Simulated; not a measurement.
Computed results, one entry a study.

**ScCl3 monolayer in a perpendicular field**

The cell holds 8 atoms: 6 Cl and 2 Sc. Cell: a = 6.370 Å, b = 6.370 Å, c = 20.846 Å, α = 90.0°, β = 90.0°, γ = 120.0°. Vacuum lies along c.

```xyz
8
Lattice="6.3704 0.0000 0.0000 -3.1852 5.5169 0.0000 0.0000 0.0000 20.8464" Properties=species:S:1:pos:R:3
Cl    4.0847    0.0000    9.0000
Cl   -2.0423    3.5374    9.0000
Cl    1.1429    1.9795    9.0000
Sc    0.0000    3.6780   10.4232
Sc    3.1852    1.8390   10.4232
Cl    2.2857    0.0000   11.8464
Cl   -1.1429    1.9795   11.8464
Cl    2.0423    3.5374   11.8464
```

- method: plane-wave DFT, PBE-D3(BJ), built-in PAW (and 10 further levels or steps)
- program: unnamed code
- settings of one run: cutoff 420 eV, 12×12×1 k-mesh, smearing width 0.05 eV, 1 layers, stack ScCl3 monolayer, PAW set soft 2
- cost: 18 runs, 12 min in all on 4 threads of Intel Xeon Platinum 8375C at 2.90GHz (Ice Lake), shared host (the runs of this entry)
- notes: The program’s warnings: xc potential rough in thin density. Across the functionals the thickness runs from 3.86 to 4.02 Å; those runs use a coarser k-mesh, so they are to be compared with each other. Semilocal functionals give gaps that are too small, and excitons are not included.
- gap without field: 3.87 eV
- ionisation energy, upper face: 8.16 eV
- electron affinity, upper face: 4.29 eV
- equivalent conductor thickness, atoms held: 3.99 Å
- equivalent conductor thickness, atoms relaxed: 4.37 Å
- equivalent conductor thickness, LDA: 4.02 Å
- equivalent conductor thickness, PBE: 3.99 Å
- equivalent conductor thickness, r2SCAN: 3.91 Å
- equivalent conductor thickness, HSE06: 3.86 Å

The induced dipole equals that of a perfect conductor 3.99 Å thick, while the outer atoms lie 2.85 Å apart; an out-of-plane ε follows only once a thickness t is chosen, by 1 − 1/ε = 3.99 Å / t. The gap goes from 3.87 eV to 3.83 eV at 0.5 V/Å.

[Logs are printed without paths, hosts, clocks, repeated set-up lines and the standing remarks that a program may print on its own settings, such as how far it seeks lower states.]

[Hosts, paths, dates, database ids (printed as entryN), source tags and the programs' standing remarks are cut or masked in the printed files.]

[Maps of the electrostatic potential energy from the program leave out the sawtooth potential of an applied field or a dipole correction, so their vacuum need not be flat; planar profiles and work functions include it.]
